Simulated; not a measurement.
# Simulated STM of Pb(531), part 3 of 3

Aim: Tersoff-Hamann images and vacuum spectra of Pb(531).

Plane-wave DFT, PBE-D3(BJ), built-in PAW (the session's first sound run).

So far, work function, upper face (eV): step 2 (relaxation) 3.69; step 3 (band densities for the images) 3.70.

### 4. Varying the input

Level of this step: plane-wave DFT, PBE-D3(BJ), built-in PAW; Tersoff-Hamann images.

A run with a changed input: it repeats the earlier run that gave the images with kpoints.mp_grid.grid from [10, 10, 1] to [3, 3, 1]; its output block differs too.

input.yaml

```yaml
crystal:
  lattice:
    - [6.06248711, 0.0, 0.0]
    - [-1.01041452, 5.97769291, 0.0]
    - [0.0, 0.0, 25.3670271218]
  atoms:
    - { symbol: Pb, position: [0.77142857, 0.62857143, 0.3350806525] }
    - { symbol: Pb, position: [0.02857143, 0.17142857, 0.368064522] }
    - { symbol: Pb, position: [0.28571429, 0.71428571, 0.4010483915] }
    - { symbol: Pb, position: [0.5526895281, 0.2649539126, 0.4284734727] }
    - { symbol: Pb, position: [0.8035267528, 0.8089191389, 0.4632938332] }
    - { symbol: Pb, position: [0.0676902468, 0.3396009708, 0.4974113251] }
    - { symbol: Pb, position: [0.3270380379, 0.8799054888, 0.529865023] }
    - { symbol: Pb, position: [0.5886998029, 0.4250678075, 0.5625709149] }
    - { symbol: Pb, position: [0.8371961383, 0.9684470124, 0.5971371367] }
    - { symbol: Pb, position: [0.1108403926, 0.5197664845, 0.6252395877] }
    - { symbol: Pb, position: [0.3499905647, 0.0733807655, 0.656469205] }
kpoints:
  mp_grid: { grid: [3, 3, 1] }
hamiltonian:
  xc: pbe
  dispersion: d3bj
scf:
  occupations: { method: fermi_dirac, width: 0.05 }
  convergence: { dr2_threshold: 1.0e-09 }
  n_extra_bands: 23
efield:
  axis: 3
  dipole_correction: true
  ramp_position: 0.97
  ramp_width: 0.06
output:
  band_densities: [{ e_range: [-1.0, 0] }, { e_range: [0, 1.0] }]
  write_potential: true
  write_density: true
  volumetric_format: npy
```

The run is started by

```
$ dft run input.yaml --threads 4 --pin off --max-ram 6144MiB --backend cpu --events-out ev --progress --plain --runs-dir out
```

Numbers of over 12 decimals in the logs are rounded to 6 here.

What it wrote:

```text
[...]
Crystal: 11 atoms, lattice volume = 919.293 Å³
Basis set: ecut = 420 eV, 17915 PW (Γ)
Bands: 100, of which v1, the nominal top of the filled ones, is band 77 counted from 1 (76 counted from 0)
Symmetry: 1 space group operations
[...]
k-points: 5 of 9 (time reversal used)
[...]
SCF iter   1: F=—  HF=-130972.452070 eV  |F-HF|=—  |Δ(HF+E_count)|=         —  Δρ=1.02e-3  dr2=2.96e-2  ethr=1.77e-3  p=-0.004 e·Å  D=-8.53e-4 V/Å  ΔV_dip=0.02 eV  dr2_dipole=5.62e-4  V_vac-E_F(+/−)=3.66/3.64 eV  ⟨swp⟩=7.0  Hψ=2091  notcnv=0  defer=26
[...]
SCF iter   9: F=-130972.454806 eV  HF=-130972.454806 eV  |F-HF|=1.75e-10  |Δ(HF+E_count)|=  6.55e-10  Δρ=1.61e-7  dr2=3.96e-10  ethr=1.00e-12  p=-0.006 e·Å  D=-1.23e-3 V/Å  ΔV_dip=0.03 eV  dr2_dipole=1.71e-12  V_vac-E_F(+/−)=3.75/3.72 eV  ⟨swp⟩=11.8  Hψ=2862  notcnv=0
SCF 1 converged in 9 iterations: F = -130972.454806 eV  dr2 = 3.96e-10
[...]
SCF converged after 9 iterations
Free energy (F): -130972.454806 eV
[...]
Internal energy: -130972.415233 eV  (E = F + TS)
E sigma→0 (E₀):  -130972.435020 eV
Entropy (-TS):   -0.039573 eV (-3.598 meV/atom)
Fermi energy:    1.586568 eV
Dipole field:    D = -0.001227 V/Å  (p = -0.006232 e·Å, saw-weighted, corrected)
Work function:   Φ+ = 3.7494 eV   Φ− = 3.7183 eV
[...]
--- Band table (eV; the first three rows and the last of 5) ---
  k-point 0: bands = [... 73 lower, 0.2046, 0.4159, 0.4920, 1.4078, 1.6473, 1.8956, 2.0450, 2.1946, ... 19 higher]
  k-point 1: bands = [... 73 lower, 0.5064, 0.6295, 1.0668, 1.3290, 1.4267, 1.9853, 2.3530, 2.5887, ... 19 higher]
  k-point 2: bands = [... 73 lower, 0.4337, 0.6576, 1.0009, 1.2250, 1.6592, 1.9471, 2.0587, 2.6746, ... 19 higher]
  k-point 4: bands = [... 73 lower, 0.5374, 0.8081, 1.0549, 2.0750, 2.2205, 2.4459, 2.9282, 3.1093, ... 19 higher]
--- Band densities, each state counted as filled ---
  window                                       electrons  max residual (eV)  cut levels
  e_range: [-1, 0]                              6.000000             8.5e-7           0
  e_range: [0, 1]                               6.000000             4.1e-4           0
```

The job ended after 17 s (4 threads of Arm Neoverse V2, shared host; peak memory 2 GiB).

| quantity | this run | earlier run | difference |
| --- | --- | --- | --- |
| work function, upper face (eV) | 3.749 | 3.703 | 0.046 |
| dipole along the normal (e·Å) | -0.006232 | -0.003961 | -0.0023 |
| decay constant at -1 V (Å⁻¹) | 1.115 | 1.105 | 0.010 |
| corrugation at -1 V, setpoint from 3 Å (Å) | 1.370 | 1.354 | 0.017 |
| decay constant at +1 V (Å⁻¹) | 0.9556 | 0.9547 | 9.0e-4 |
| corrugation at +1 V, setpoint from 3 Å (Å) | 1.631 | 1.443 | 0.19 |

What moves beyond 0.01 in its unit (for the dipole 0.5 % and 5e-5 e·Å, for corrugations under 0.1 Å a tenth of their size): dipole along the normal (-0.00227 e·Å), corrugation at +1 V, setpoint from 3 Å (+0.188 Å), work function, upper face (+0.0464 eV), corrugation at -1 V, setpoint from 3 Å (+0.0168 Å) and decay constant at -1 V (+0.01 Å⁻¹).

The change shows in the results, which are not taken further.

### 5. Varying the input: basis.ecutwfc = "40.4 Ry"

Another changed input: it repeats the earlier run that gave the images with basis.ecutwfc to 40.4 Ry; its output block differs too.

input.yaml, as its differences from that of step 4:

```diff
@@ -18,3 +18,3 @@
 kpoints:
-  mp_grid: { grid: [3, 3, 1] }
+  mp_grid: { grid: [10, 10, 1] }
 hamiltonian:
@@ -36 +36,3 @@
   volumetric_format: npy
+basis:
+  ecutwfc: "40.4 Ry"
```

What it wrote:

```text
[...]
Crystal: 11 atoms, lattice volume = 919.293 Å³
Basis set: ecut = 549.670002 eV, 26911 PW (Γ)
Bands: 100, of which v1, the nominal top of the filled ones, is band 77 counted from 1 (76 counted from 0)
Symmetry: 1 space group operations
[...]
k-points: 52 of 100 (time reversal used)
[...]
SCF iter   1: F=—  HF=-130972.204613 eV  |F-HF|=—  |Δ(HF+E_count)|=         —  Δρ=9.39e-4  dr2=2.74e-2  ethr=1.77e-3  p=-0.004 e·Å  D=-8.53e-4 V/Å  ΔV_dip=0.02 eV  dr2_dipole=4.79e-6  V_vac-E_F(+/−)=3.60/3.58 eV  ⟨swp⟩=6.9  Hψ=21599  notcnv=0  defer=346
[...]
SCF iter   9: F=-130972.208459 eV  HF=-130972.208459 eV  |F-HF|=2.47e-10  |Δ(HF+E_count)|=   1.03e-9  Δρ=1.27e-7  dr2=2.28e-10  ethr=1.00e-12  p=-0.004 e·Å  D=-7.76e-4 V/Å  ΔV_dip=0.02 eV  dr2_dipole=3.51e-13  V_vac-E_F(+/−)=3.70/3.68 eV  ⟨swp⟩=14.4  Hψ=25174  notcnv=0
SCF 1 converged in 9 iterations: F = -130972.208459 eV  dr2 = 2.28e-10
[...]
WARN: The input density's exchange-correlation potential varies sharply where the density is thin. Do not read a vacuum level from v_tot or v_xc, or from such a field of the output density. On a cell that repeats whose density bears no net charge and no dipole along the vacuum's axis use v_es (v_loc + v_h of the components); under efield.dipole_correction with no amplitude use v_es + v_field, which holds any external [...]
SCF converged after 9 iterations
the last check of whether an eigenvalue changes by more than its tolerance under the output density was not made (no_room)
Free energy (F): -130972.208459 eV
[...]
Internal energy: -130972.159804 eV  (E = F + TS)
E sigma→0 (E₀):  -130972.184131 eV
Entropy (-TS):   -0.048655 eV (-4.423 meV/atom)
Fermi energy:    1.636407 eV
Dipole field:    D = -0.000776 V/Å  (p = -0.003942 e·Å, saw-weighted, corrected)
Work function:   Φ+ = 3.7029 eV   Φ− = 3.6832 eV
[...]
--- Band table (eV; the first three rows and the last of 52) ---
  k-point 0: bands = [... 73 lower, 0.1843, 0.3998, 0.4806, 1.3960, 1.6429, 1.8895, 2.0317, 2.1839, ... 19 higher]
  k-point 1: bands = [... 73 lower, 0.1257, 0.4427, 0.7589, 1.2203, 1.6486, 1.8488, 2.0313, 2.2648, ... 19 higher]
  k-point 2: bands = [... 73 lower, 0.2354, 0.7230, 0.8911, 1.0607, 1.7281, 1.8198, 2.0731, 2.1661, ... 19 higher]
  k-point 51: bands = [... 73 lower, 1.0170, 1.4108, 1.5726, 1.6479, 1.9936, 2.3224, 2.5945, 2.9550, ... 19 higher]
--- Band densities, each state counted as filled ---
  window                                       electrons  max residual (eV)  cut levels
  e_range: [-1, 0]                              6.420000             5.2e-6           0
  e_range: [0, 1]                               6.860000             4.8e-4           0
```

Run time: 3.7 min. Hardware: 4 threads; peak memory 5.2 GiB.

This step gave:

```
energy at zero smearing : -130972.1841 eV
dipole along the normal : -0.003942 e·Å
```

Tip height over the top atom over a1 and a2. Constant current at the density 2.087e-04 e/Å^3, sample bias -1 V.

Values in Å, 12 rows by 16 columns, each cell a mean:
```
2.97 3.11 3.25 3.33 3.39 3.40 3.37 3.31 3.19 3.05 2.85 2.69 2.54 2.52 2.63 2.77
2.92 3.05 3.17 3.23 3.27 3.27 3.22 3.15 3.01 2.87 2.66 2.52 2.43 2.45 2.59 2.74
2.85 2.96 3.06 3.10 3.12 3.10 3.03 2.93 2.77 2.62 2.43 2.33 2.32 2.40 2.56 2.70
2.81 2.89 2.95 2.98 2.96 2.92 2.82 2.71 2.53 2.37 2.22 2.19 2.26 2.38 2.55 2.68
2.80 2.86 2.90 2.90 2.87 2.81 2.70 2.58 2.40 2.26 2.15 2.16 2.28 2.41 2.57 2.69
2.80 2.86 2.89 2.90 2.87 2.83 2.74 2.64 2.50 2.37 2.27 2.25 2.34 2.45 2.60 2.70
2.81 2.87 2.93 2.96 2.97 2.95 2.90 2.84 2.73 2.62 2.49 2.42 2.43 2.49 2.61 2.71
2.83 2.92 3.01 3.07 3.11 3.13 3.11 3.07 2.97 2.87 2.72 2.60 2.52 2.53 2.61 2.71
2.87 2.99 3.11 3.20 3.26 3.29 3.28 3.25 3.16 3.06 2.89 2.75 2.61 2.57 2.62 2.72
2.92 3.06 3.21 3.30 3.38 3.41 3.40 3.37 3.28 3.17 3.00 2.84 2.66 2.59 2.63 2.74
2.97 3.12 3.28 3.37 3.44 3.47 3.46 3.42 3.32 3.20 3.02 2.86 2.67 2.60 2.65 2.77
2.99 3.14 3.29 3.38 3.45 3.47 3.45 3.40 3.29 3.17 2.98 2.81 2.63 2.57 2.65 2.79
```
Columns: a1 from 0 to 0.958; rows upwards: a2 from 0 to 0.958.

Tip height over the top atom over a1 and a2. Constant current at the density 3.934e-04 e/Å^3, sample bias +1 V.

Ten even steps from '_' (2.08 Å) to '@' (3.52 Å):
```
++**####%%%%@@@@@@@@@@@@%%%%##**++====--------==
++****##%%%%%%@@@@@@%%%%%%##**++++==----::----==
==++**####%%%%%%%%%%%%####****++==--::::::::--==
==++****######%%%%######****++==--::::::::::----
==++++****##########****++++==--::::......::::--
====++****************++====--::..........::::--
====++++**********++++====--::....______....::--
====++++++++++++++++====--::..__________....::--
======++++++++++++====--::....__________..::::--
======++++++++++====----::....__________..::::--
======++++++++++======----::....______....::----
======++++++++++++======----::::........::::----
======++++++++++++++++++====----::::....::::----
======++++++************++++====--::::::::::----
====++++++******######******++++==----::::::----
====++++****##############****++++==----::::----
====++****####%%%%%%%%%%%%####**++====----------
==++++**####%%%%%%@@@@%%%%%%##****++==----------
==++**####%%%%@@@@@@@@@@%%%%####**++==--------==
==++**##%%%%@@@@@@@@@@@@@@%%%%##**++====------==
++****##%%@@@@@@@@@@@@@@@@%%%%##**++====------==
++**####%%@@@@@@@@@@@@@@@@%%%%##**++====------==
++**##%%%%@@@@@@@@@@@@@@@@%%%%##**++==--------==
++**####%%@@@@@@@@@@@@@@%%%%##****++==--------==
```
Columns: a1 from 0 to 0.958; rows upwards: a2 from 0 to 0.958.

| quantity | this run | earlier run | difference |
| --- | --- | --- | --- |
| work function, upper face (eV) | 3.703 | 3.703 | -8.7e-5 |
| dipole along the normal (e·Å) | -0.003942 | -0.003961 | 1.9e-5 |
| decay constant at -1 V (Å⁻¹) | 1.105 | 1.105 | -5.7e-6 |
| corrugation at -1 V, setpoint from 3 Å (Å) | 1.354 | 1.354 | 4.5e-5 |
| decay constant at +1 V (Å⁻¹) | 0.9547 | 0.9547 | 2.4e-5 |
| corrugation at +1 V, setpoint from 3 Å (Å) | 1.443 | 1.443 | 1.4e-4 |

Nothing in the table moves by 0.01 in its unit (for the dipole 0.5 % and 5e-5 e·Å).

### 6. Results

| Item | Value |
| --- | --- |
| work function | 3.70 eV |
| filled states, sample bias -0.3 V, setpoint the mean density at 3 Å | corrugation 1.4 Å, highest over Pb |
| filled states, sample bias -0.3 V, setpoint the mean density at 5 Å | corrugation 0.67 Å, highest over Pb |
| filled states, sample bias -1 V, setpoint the mean density at 3 Å | corrugation 1.4 Å, highest over Pb |
| filled states, sample bias -1 V, setpoint the mean density at 5 Å | corrugation 0.72 Å, highest over Pb |
| filled states, sample bias -2 V, setpoint the mean density at 3 Å | corrugation 1.3 Å, highest over Pb |
| filled states, sample bias -2 V, setpoint the mean density at 5 Å | corrugation 0.71 Å, highest over Pb |
| empty states, sample bias +0.3 V, setpoint the mean density at 3 Å | corrugation 1.7 Å, highest over Pb |
| empty states, sample bias +0.3 V, setpoint the mean density at 5 Å | corrugation 0.78 Å, highest over Pb |
| empty states, sample bias +1 V, setpoint the mean density at 3 Å | corrugation 1.4 Å, highest over Pb |
| empty states, sample bias +1 V, setpoint the mean density at 5 Å | corrugation 0.68 Å, highest over Pb |
| empty states, sample bias +2 V, setpoint the mean density at 3 Å | corrugation 1.4 Å, highest over Pb |
| empty states, sample bias +2 V, setpoint the mean density at 5 Å | corrugation 0.68 Å, highest over Pb |

**Reading.** The bright spots lie over Pb in the filled states and over Pb in the empty states, with corrugations from 0.67 to 1.7 Å. Between 3 and 5 Å the density falls as exp(−2κz) with κ from 0.84 to 1.13 Å⁻¹, so the current drops by a factor of 5.4 to 9.6 per ångström. On this stepped face the corrugation is mostly the profile of the step. The Tersoff-Hamann model takes an s-wave tip and leaves out forces between tip and sample. The in-plane cell was held at the value typed in, not relaxed. Spin-orbit coupling is left out, which matters for the bands of elements this heavy.

[Logs are printed without paths, hosts, clocks, repeated set-up lines and the standing remarks that a program may print on its own settings, such as how far it seeks lower states.]

[Hosts, paths, dates, database ids (printed as entryN), source tags and the programs' standing remarks are cut or masked in the printed files.]
